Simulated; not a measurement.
Records of electronic-structure calculations.

```json
{"subject": "Simulated STM of Co monolayer on Ru(0001), started antiferromagnetic", "lattice_ang": [[5.4, -0.0, 0.0], [1.35, 2.3383, 0.0], [0.0, 0.0, 25.3778]], "atoms": [["Ru", 0.0, 0.0, 0.3349], ["Ru", 0.5, 0.0, 0.3349], ["Ru", 0.3333, 0.6667, 0.4192], ["Ru", 0.8333, 0.6667, 0.4192], ["Ru", 0.0004, 0.9996, 0.5042], ["Ru", 0.5004, 0.9996, 0.5042], ["Ru", 0.3332, 0.6668, 0.5887], ["Ru", 0.8332, 0.6668, 0.5887], ["Co", 0.0007, 0.9993, 0.6665], ["Co", 0.5007, 0.9993, 0.6665]], "method": "plane-wave DFT, PBE, built-in PAW; Tersoff-Hamann images (and 1 further level or step)", "program": "unnamed code", "settings_of_one_run": "cutoff 420 eV, 12×24×1 k-mesh, Fermi-Dirac occupations, smearing width 0.05 eV, collinear spin, surface Co monolayer on Ru(0001), started antiferromagnetic, biases (-0.1, -0.5, -1, 0.1, 0.5, 1) V, heights (3.5) Å, PAW set soft 2, starting moments 0 0 0 0 0 0 0 0 3 -3 μB", "cost": "4 runs, 17 min in all on 4 threads of Arm Neoverse V1, shared host (the runs of this entry)", "notes": "In doubt: warnings of the run leave room for a lower electronic state, so energies may not be the lowest and differences between runs may mislead. The run is spin-polarised, with a total moment of 0.00 μB a cell (absolute 3.59). The program’s warnings: other magnetic order, published levels not confirmed and xc potential rough in thin density. Windows of 0.1 eV or less hold few states of the mesh, so their images are sensitive to sampling. The in-plane cell was held at the value typed in, not relaxed. Spin-orbit coupling is left out, which matters for the bands of elements this heavy. The program flags that a lower electronic or magnetic state may exist in some of these runs, so differences between them are in doubt.", "results": {"work_function": "4.58 eV", "filled_states_sample_bias_minus_0p1_v_setpoint_the_mean_density_at_3p5_a": "corrugation 0.0077 Å, too flat to name a site", "filled_states_sample_bias_minus_0p5_v_setpoint_the_mean_density_at_3p5_a": "corrugation 0.0026 Å, too flat to name a site", "filled_states_sample_bias_minus_1_v_setpoint_the_mean_density_at_3p5_a": "corrugation 0.0027 Å, too flat to name a site", "empty_states_sample_bias_plus_0p1_v_setpoint_the_mean_density_at_3p5_a": "corrugation 0.015 Å, highest over Co", "empty_states_sample_bias_plus_0p5_v_setpoint_the_mean_density_at_3p5_a": "corrugation 0.024 Å, highest over Co", "empty_states_sample_bias_plus_1_v_setpoint_the_mean_density_at_3p5_a": "corrugation 0.022 Å, highest over Co"}}
```

[Logs are printed without paths, hosts, clocks, repeated set-up lines and the standing remarks that a program may print on its own settings, such as how far it seeks lower states.]

[Hosts, paths, dates, database ids (printed as entryN), source tags and the programs' standing remarks are cut or masked in the printed files.]
